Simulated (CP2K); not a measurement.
**Near-edge X-ray absorption of silicon tetrachloride by TDDFT**

Wanted: line positions and strengths at the Cl L₂,₃ and Si L₂,₃ edges of silicon tetrachloride.

Calculated with CP2K 2026.2; linear-response TDDFT with core-valence separation, all-electron GAPW.

### Step 1. Set-up

Bond lengths: Cl1–Si2 2.029 Å, Si2–Cl3 2.029 Å, Si2–Cl4 2.029 Å, Si2–Cl5 2.029 Å. Angles: Cl1–Si2–Cl3 109.5°, Cl1–Si2–Cl4 109.5°, Cl1–Si2–Cl5 109.5°, Cl3–Si2–Cl4 109.5°, Cl3–Si2–Cl5 109.5°, Cl4–Si2–Cl5 109.5°.

### Step 2. Geometry

The start structure is a rough guess, built from the bonding pattern.

run.inp reads:

```
&GLOBAL
  PROJECT mol
  RUN_TYPE GEO_OPT
  PRINT_LEVEL LOW
  PREFERRED_DIAG_LIBRARY SCALAPACK
&END GLOBAL
&MOTION
  &GEO_OPT
    OPTIMIZER BFGS
    MAX_ITER 60
    MAX_FORCE 6.0E-4
    MAX_DR 6.0E-3
    RMS_DR 3.0E-3
  &END GEO_OPT
&END MOTION
&FORCE_EVAL
  &DFT
    BASIS_SET_FILE_NAME BASIS_MOLOPT_UZH
    POTENTIAL_FILE_NAME POTENTIAL_UZH
    CHARGE 0
    &MGRID
      CUTOFF 320
      REL_CUTOFF 40
    &END MGRID
    &SCF
      EPS_SCF 1.0E-6
      MAX_SCF 60
    &END SCF
    &XC
      &XC_FUNCTIONAL PBE
      &END XC_FUNCTIONAL
    &END XC
  &END DFT
  &SUBSYS
    &CELL
      ABC 11 11 11
      PERIODIC XYZ
    &END CELL
    &TOPOLOGY
      &CENTER_COORDINATES
      &END CENTER_COORDINATES
    &END TOPOLOGY
    &COORD
      Cl   -1.189200   -1.212800   -1.109600
      Si    0.000000    0.000000    0.000000
      Cl   -0.792400    1.867200    0.044900
      Cl    0.129700   -0.725300    1.890400
      Cl    1.851900    0.071000   -0.825700
    &END COORD
    &KIND Cl
      BASIS_SET TZV2P-MOLOPT-PBE-GTH-q7
      POTENTIAL GTH-PBE-q7
    &END KIND
    &KIND Si
      BASIS_SET TZV2P-MOLOPT-PBE-GTH-q4
      POTENTIAL GTH-PBE-q4
    &END KIND
  &END SUBSYS
&END FORCE_EVAL
```

Command:

```
$ OMP_NUM_THREADS=2 cp2k.psmp -i run.inp -o run.out
```

Numbers of over 12 decimals in the logs are rounded to 6 here.

What it wrote:

```text
 [... set-up and first SCF ...]
    12 DIIS/Diag.  0.18E-06    0.6     0.00000013       -64.0387339601 -1.77E-11
  *** SCF run converged in    12 steps ***
  Electronic density on regular grids:        -32.0000000000       -0.0000000000
  Core density on regular grids:               31.9999999968       -0.0000000032
  Total charge density on r-space grids:       -0.0000000032
  Total charge density g-space grids:          -0.0000000032
  Overlap energy of the core charge distribution:               5.37627e-09
[...]
Total charge density on r-space grids:       -0.0000000032
  Total charge density g-space grids:          -0.0000000032
  Overlap energy of the core charge distribution:               4.85971e-09
  Self energy of the core charge distribution:               -145.065103
  Core Hamiltonian energy:                                     33.120435
  Hartree energy:                                              60.808217
  Exchange-correlation energy:                                -12.902319
  Total energy:                                               -64.038770
 ENERGY| Total FORCE_EVAL ( QS ) energy [hartree]            -64.038770
```

Elapsed: 25 s, on 2 threads of Arm Neoverse V2, shared host; peak memory 0.72 GiB; 40 s of CPU time.

The optimisation converged. Bond lengths (Å): Cl1–Si2 2.034, Si2–Cl3 2.034, Si2–Cl4 2.034, Si2–Cl5 2.034.

### Step 3. Cl L₂,₃ edge, PBEh(45%), aug-pc-1

One atom of each bonding pattern is excited: Cl1 (bonded to Si), counted 4 times.

run.inp reads:

```
&GLOBAL
  PROJECT mol
  RUN_TYPE ENERGY
  PRINT_LEVEL LOW
  PREFERRED_DIAG_LIBRARY SCALAPACK
&END GLOBAL
&FORCE_EVAL
  &DFT
    BASIS_SET_FILE_NAME EMSL_BASIS_SETS
    POTENTIAL_FILE_NAME POTENTIAL
    AUTO_BASIS RI_XAS MEDIUM
    CHARGE 0
    &MGRID
      CUTOFF 300
      REL_CUTOFF 50
      NGRIDS 5
    &END MGRID
    &QS
      METHOD GAPW
    &END QS
    &POISSON
      PERIODIC NONE
      PSOLVER WAVELET
    &END POISSON
    &SCF
      SCF_GUESS ATOMIC
      EPS_SCF 1.0E-07
      MAX_SCF 60
    &END SCF
    &RELATIVISTIC
      METHOD ZORA
      ZORA_TYPE MP
      TRANSFORMATION ATOM
    &END RELATIVISTIC
    &XC
      &XC_FUNCTIONAL
        &HYB_GGA_XC_PBEH
          _BETA 0.45
        &END HYB_GGA_XC_PBEH
      &END XC_FUNCTIONAL
      &HF
        FRACTION 0.45
        &MEMORY
          MAX_MEMORY 3000
        &END MEMORY
      &END HF
    &END XC
    &XAS_TDP
      &DONOR_STATES
        DEFINE_EXCITED BY_INDEX
        ATOM_LIST 1
        STATE_TYPES 2p
        N_SEARCH 25
        LOCALIZE
      &END DONOR_STATES
      TAMM_DANCOFF T
      N_EXCITED 16
      EXCITATIONS RCS_SINGLET
      EXCITATIONS RCS_TRIPLET
      SOC
      GRID Cl 150 200
      &KERNEL
        RI_REGION 3
        &XC_FUNCTIONAL
          &HYB_GGA_XC_PBEH
            _BETA 0.45
          &END HYB_GGA_XC_PBEH
        &END XC_FUNCTIONAL
        &EXACT_EXCHANGE
          FRACTION 0.45
        &END EXACT_EXCHANGE
      &END KERNEL
    &END XAS_TDP
    &LOCALIZE
    &END LOCALIZE
  &END DFT
  &SUBSYS
    &CELL
      ABC 12 12 12
      PERIODIC NONE
    &END CELL
    &TOPOLOGY
      &CENTER_COORDINATES
      &END CENTER_COORDINATES
    &END TOPOLOGY
    &COORD
      Cl   -1.192008   -1.215679   -1.112263
      Si    0.000084    0.000066    0.000109
      Cl   -0.794371    1.871564    0.045013
      Cl    0.130035   -0.727067    1.894863
      Cl    1.856260    0.071115   -0.827723
    &END COORD
    &KIND Cl
      BASIS_SET aug-pc-1
      POTENTIAL ALL
    &END KIND
    &KIND Si
      BASIS_SET aug-pc-1
      POTENTIAL ALL
    &END KIND
  &END SUBSYS
&END FORCE_EVAL
```

What it wrote:

```text
[banner, memory and clock lines left out]
 [... set-up lines ...]
 [... banner ...]
 TOTAL NUMBERS AND MAXIMUM NUMBERS
  Total number of            - Atomic kinds:                                   2
                             - Atoms:                                          5
                             - Shell sets:                                    40
                             - Shells:                                        55
                             - Primitive Cartesian functions:                115
                             - Cartesian basis functions:                    145
                             - Spherical basis functions:                    135
  Maximum angular momentum of the orbital basis functions:                     2
 SCF PARAMETERS         Density guess:                                    ATOMIC
                        max_scf:                                              60
                        max_scf_history:                                       0
                        max_diis:                                              4
                        eps_scf:                                        1.00E-07
                        eps_scf_history:                                0.00E+00
                        eps_diis:                                       1.00E-01
                        eps_eigval:                                     1.00E-05
                        level_shift [a.u.]:                             0.000000
                        Mixing method:                           DIRECT_P_MIXING
                        No outer SCF
 Extrapolation method: initial_guess
 Number of electrons:                                                         82
 Number of occupied orbitals:                                                 41
 Number of molecular orbitals:                                                41
 Number of orbital functions:                                                135
 Number of independent orbital functions:                                    135
 SCF WAVEFUNCTION OPTIMIZATION
  Step     Update method      Time    Convergence         Total energy    Change
     1 P_Mix/Diag. 0.40E+00    9.1     0.62642476     -2139.6001816086 -2.14E+03
     2 P_Mix/Diag. 0.40E+00    1.6     0.39604216     -2139.2576355763  3.43E-01
     3 P_Mix/Diag. 0.40E+00    1.6     0.25870710     -2139.0839766762  1.74E-01
     4 P_Mix/Diag. 0.40E+00    1.5     0.17065906     -2138.9924332688  9.15E-02
     5 P_Mix/Diag. 0.40E+00    1.5     0.11295989     -2138.9422926771  5.01E-02
     6 P_Mix/Diag. 0.40E+00    1.5     0.07486544     -2138.9140123064  2.83E-02
     7 DIIS/Diag.  0.14E-02    1.5     0.05874025     -2138.8977260240  1.63E-02
     8 DIIS/Diag.  0.14E-03    1.5     0.00002463     -2138.8743511636  2.34E-02
     9 DIIS/Diag.  0.15E-03    1.5     0.00023765     -2138.8743511946 -3.10E-08
    10 DIIS/Diag.  0.14E-03    1.5     0.00015682     -2138.8743513035 -1.09E-07
    11 DIIS/Diag.  0.49E-05    1.6     0.00001125     -2138.8743513342 -3.06E-08
    12 DIIS/Diag.  0.16E-05    1.5     0.00000073     -2138.8743513344 -1.90E-10
    13 DIIS/Diag.  0.14E-06    1.5     0.00000020     -2138.8743513344 -9.09E-12
    14 DIIS/Diag.  0.62E-07    1.5     0.00000007     -2138.8743513344  1.82E-12
  *** SCF run converged in    14 steps ***
  Electronic density on regular grids:        -46.0641557656       35.9358442344
  Core density on regular grids:               82.0000000000        0.0000000000
  Hard and soft densities (Lebedev):         -106.0926942308      -70.1568522696
  Total Rho_soft + Rho1_hard - Rho1_soft      -81.9999977268
  Total charge density (r-space):               0.0000022732
  Total Rho_soft + Rho0_soft (g-space):        -0.0000001764
  Overlap energy of the core charge distribution:               4.1057e-08
  Self energy of the core charge distribution:               -921.030113
  Core Hamiltonian energy:                                  -1233.644491
  Hartree energy:                                             155.546072
  Exchange-correlation energy:                                -15.112702
  Hartree-Fock Exchange energy:                               -58.848016
  GAPW| Exc from hard and soft atomic rho1:                   -59.643953
  GAPW| local Eh = 1 center integrals:                         -6.141148
  Total energy:                                             -2138.874351
  !===========================================================================!
  !                              XAS TDP                                      !
  !    Starting TDDFPT driven X-rays absorption spectroscopy calculations     !
  !===========================================================================!
  # Create and initialize the XAS_TDP environment
 LOCALIZE| The spread relative to a set of orbitals is computed
 LOCALIZE| Orbitals to be localized: Those with index between          1 and       25
 LOCALIZE| Spread defined by the Berry phase operator
 LOCALIZE| Optimal unitary transformation generated by Jacobi algorithm
  XAS_TDP| Reference calculation: Restricted Closed-Shell Kohn-Sham
  XAS_TDP| Tamm-Dancoff Approximation (TDA): On
  XAS_TDP| Transition Dipole Representation: VELOCITY
  XAS_TDP| EPS_PGF_XAS: 1.0E-05 (= EPS_PGF_ORB)
  XAS_TDP| EPS_FILTER: 1.0E-10
  XAS_TDP| Radial Grid(s) Info: Kind,  na,  nr
                                  Cl, 150, 200
  XAS_TDP| RI Region's Radius:  3.00 Ang
  XAS_TDP| XC Kernel Functional(s) used for the kernel:
 [... set-up lines ...]
  XAS_TDP| Exact Exchange Kernel: Yes
  EXACT_EXCHANGE| Scale: 0.450
  EXACT_EXCHANGE| Potential : Coulomb
  EXACT_EXCHANGE| EPS_SCREENING: 1.0E-08
  XAS_TDP| Overlap matrix occupation:  1.00
  # Localizing core orbitals for better identification
    Spread Functional     sum_in -w_i ln(|z_in|^2)    sum_in w_i(1-|z_in|^2)
                          sum_in w_i(1-|z_in|^2)/n
    Initial Spread (Berry) :               102.8623445655       90.2751660685
                                             3.6110066427
    Localization by iterative Jacobi rotation
    Localization  for spin   1 converged in   5670 iterations
    Spread Functional     sum_in -w_i ln(|z_in|^2)    sum_in w_i(1-|z_in|^2)
                          sum_in w_i(1-|z_in|^2)/n
    Total Spread (Berry) :                   3.9188228423        3.9085942942
                                             0.1563437718
  # Diagonalize localized MOs wrt the KS matrix in the subspace of each excited
    atom for better donor state identification.
  # Assign the relevant subset of the   25  lowest energy MOs to excited atoms
                    Associated    Associated        Distance to   MO spread (Ang^2)
  Spin  MO index    atom index     atom kind    MO center (Ang)   -w_i ln(|z_ij|^2)
     1         4             1            Cl          8.388E-07           3.130E-03
     1         9             1            Cl          1.189E-03           6.536E-02
     1        13             1            Cl          1.107E-03           5.753E-02
     1        20             1            Cl          1.300E-05           5.748E-02
     1        21             1            Cl          1.300E-05           5.747E-02
  # Integrating the xc kernel on the atomic grids ...
      Excited atom, natoms in RI_REGION:
                 1                    2
  # Computing the RI 3-center Coulomb integrals ...
  # Computing the RI 3-center Exchange integrals for batch    1(/   1) of 1 atoms of kind: Cl
  # Start of calculations for donor state of type 2p for atom   1 of kind Cl
    The following localized MO(s) have been associated with the donor state(s)
    based on the overlap with the components of a minimal STO basis:
                                             Spin   MO index     overlap(sum)
                                                1         13          1.72555
                                                1         20          1.63803
                                                1         21          1.43842
    The next best overlap for spin 1 is 0.00785 for MO with index    9
    Mulliken population analysis retricted to the associated MO(s) yields:
                                                  Spin  MO index     charge
                                                     1        13      1.000
                                                     1        20      1.000
                                                     1        21      1.000
    Calculations done:
    First singlet XAS excitation energy (eV):                200.042296
    First triplet XAS excitation energy (eV):                199.840388
    First SOC XAS excitation energy (eV):                    199.318423
  !===========================================================================!
  !     End of TDDFPT driven X-rays absorption spectroscopy calculations      !
  !===========================================================================!
 ENERGY| Total FORCE_EVAL ( QS ) energy [hartree]          -2138.874351
```

It took 44 s on 2 threads; peak memory 1.3 GiB.

135 basis functions. The leading line of an atom is its first one with 35 % of the strongest within 2.5 eV of its lowest line over the strength cut. The first lines with a strength over 0.0003, states within 0.01 eV together:

```tsv
atom	energy (eV)	states	strength, one atom
Cl1 (bonded to Si), 4 alike	199.44	2	0.0056
	200.97	2	0.0035
	201.18	1	0.0004
	201.79	2	0.0014
	201.91	1	0.0009
	202.14	2	0.0006
	202.22	2	0.0006
```

Broadened with Gaussians of full width 0.5 eV, alike atoms added (oscillator strength per eV; rows of zeros left out):

```tsv
E (eV)	sum
199.00	0.005
199.25	0.028
199.50	0.041
199.75	0.016
200.00	0.002
200.50	0.002
200.75	0.016
201.00	0.028
201.25	0.015
201.50	0.010
201.75	0.021
202.00	0.029
202.25	0.033
202.50	0.019
202.75	0.006
203.00	0.007
203.25	0.018
203.50	0.020
203.75	0.020
204.00	0.014
204.25	0.011
204.50	0.014
204.75	0.013
205.00	0.023
205.25	0.058
205.50	0.053
205.75	0.017
206.00	0.007
206.25	0.006
206.50	0.007
206.75	0.024
```

### Step 4. GW2X correction, Cl L₂,₃ edge

Changed: GW2X switched on. The orbitals of the earlier run with this functional and basis are copied in, so most of the SCF is skipped.

Edit run.inp of step 3 so:

```diff
@@ -25,3 +25,3 @@
     &SCF
-      SCF_GUESS ATOMIC
+      SCF_GUESS RESTART
       EPS_SCF 1.0E-07
@@ -72,2 +72,4 @@
       &END KERNEL
+      &GW2X
+      &END GW2X
     &END XAS_TDP
```

What it wrote:

```text
 [... SCF ...]
 Total energy:                                             -2138.874351
 [...]
  # Start of calculations for donor state of type 2p for atom   1 of kind Cl
    The following localized MO(s) have been associated with the donor state(s)
    based on the overlap with the components of a minimal STO basis:
                                             Spin   MO index     overlap(sum)
                                                1         13          1.72555
                                                1         20          1.63803
                                                1         21          1.43842
    The next best overlap for spin 1 is 0.00785 for MO with index    9
    Mulliken population analysis retricted to the associated MO(s) yields:
                                                  Spin  MO index     charge
                                                     1        13      1.000
                                                     1        20      1.000
                                                     1        21      1.000
    - GW2X correction for donor MO with spin  1 and MO index   13:
                             iteration                convergence (eV)
                                     1                       10.023697
                                     2                        1.105523
                                     3                        0.006418
      Final GW2X shift for this donor MO (eV):   3.484301
    - GW2X correction for donor MO with spin  1 and MO index   20:
                             iteration                convergence (eV)
                                     1                       10.055313
[...]
Final GW2X shift for this donor MO (eV):   3.532998
    - GW2X correction for donor MO with spin  1 and MO index   21:
                             iteration                convergence (eV)
[...]
2                        1.115385
                                     3                        0.006536
      Final GW2X shift for this donor MO (eV):   3.533189
    Calculations done:
    First singlet XAS excitation energy (eV):                203.575484
    First triplet XAS excitation energy (eV):                203.324741
    First SOC XAS excitation energy (eV):                    202.818548
    Ionization potentials for XPS (GW2X + SOC):              209.053630
                                                             207.570225
                                                             207.466255
  !===========================================================================!
  !     End of TDDFPT driven X-rays absorption spectroscopy calculations      !
  !===========================================================================!
 ENERGY| Total FORCE_EVAL ( QS ) energy [hartree]          -2136.043048
```

It took 24 s on 2 threads; peak memory 1.3 GiB; 36 s of CPU time.

The closing ENERGY line (-2136.043 Ha) differs from the SCF total energy (-2138.874 Ha); it is printed after the GW2X step and isn't used here.

The lowest line over the strength cut lies at 202.97 eV, against 199.44 eV (PBEh(45%), aug-pc-1).

Core ionisation energies at this level: Cl1 207.47/207.57/209.05 eV; the 2p½ level lies 1.54 eV above the 2p3/2 pair.

### Step 5. Si L₂,₃ edge, PBEh(45%), aug-pc-1

One atom of each bonding pattern is excited: Si2 (bonded to 4 Cl).

Edit run.inp of step 4 so:

```diff
@@ -50,3 +50,3 @@
         DEFINE_EXCITED BY_INDEX
-        ATOM_LIST 1
+        ATOM_LIST 2
         STATE_TYPES 2p
@@ -60,3 +60,3 @@
       SOC
-      GRID Cl 150 200
+      GRID Si 150 200
       &KERNEL
@@ -72,4 +72,2 @@
       &END KERNEL
-      &GW2X
-      &END GW2X
     &END XAS_TDP
```

What it wrote:

```text
 [... SCF ...]
 Total energy:                                             -2138.874351
 [...]
  # Start of calculations for donor state of type 2p for atom   2 of kind Si
    The following localized MO(s) have been associated with the donor state(s)
    based on the overlap with the components of a minimal STO basis:
                                             Spin   MO index     overlap(sum)
                                                1         23          1.50093
[...]
1        25      1.000
    Calculations done:
    First singlet XAS excitation energy (eV):                103.316603
    First triplet XAS excitation energy (eV):                102.774640
    First SOC XAS excitation energy (eV):                    102.577362
  !===========================================================================!
  !     End of TDDFPT driven X-rays absorption spectroscopy calculations      !
  !===========================================================================!
 ENERGY| Total FORCE_EVAL ( QS ) energy [hartree]          -2138.874351
```

Run time: 25 s. Hardware: 2 threads; peak memory 1.4 GiB; 36 s of CPU time.

135 basis functions. The leading line of an atom is its first one with 35 % of the strongest within 2.5 eV of its lowest line over the strength cut. The first lines with a strength over 0.0003, states within 0.01 eV together:

```tsv
atom	energy (eV)	states	strength, one atom
Si2 (bonded to 4 Cl)	102.82	3	0.0189
	103.47	3	0.0616
	104.14	3	0.0028
	104.37	5	0.0069
	104.84	5	0.0118
	106.62	8	0.0016
	107.21	4	0.0008
```

Broadened with Gaussians of full width 0.5 eV, alike atoms added (oscillator strength per eV; rows of zeros left out):

```tsv
E (eV)	sum
102.25	0.001
102.50	0.012
102.75	0.034
103.00	0.034
103.25	0.071
103.50	0.114
103.75	0.051
104.00	0.013
104.25	0.016
104.50	0.018
104.75	0.023
105.00	0.017
105.25	0.004
106.25	0.001
106.50	0.002
106.75	0.003
107.00	0.002
107.25	0.002
107.50	0.001
108.00	0.001
108.25	0.007
108.50	0.022
108.75	0.020
109.00	0.014
109.25	0.029
109.50	0.048
109.75	0.034
110.00	0.025
```

(Part 1 of 2 ends here.)

[Banner, clock and machine lines of the logs are left out without a mark of their own.]

[Logs are printed without paths, hosts, clocks, repeated set-up lines and the standing remarks that a program may print on its own settings, such as how far it seeks lower states.]

[Hosts, paths, dates, database ids (printed as entryN), source tags and the programs' standing remarks are cut or masked in the printed files.]
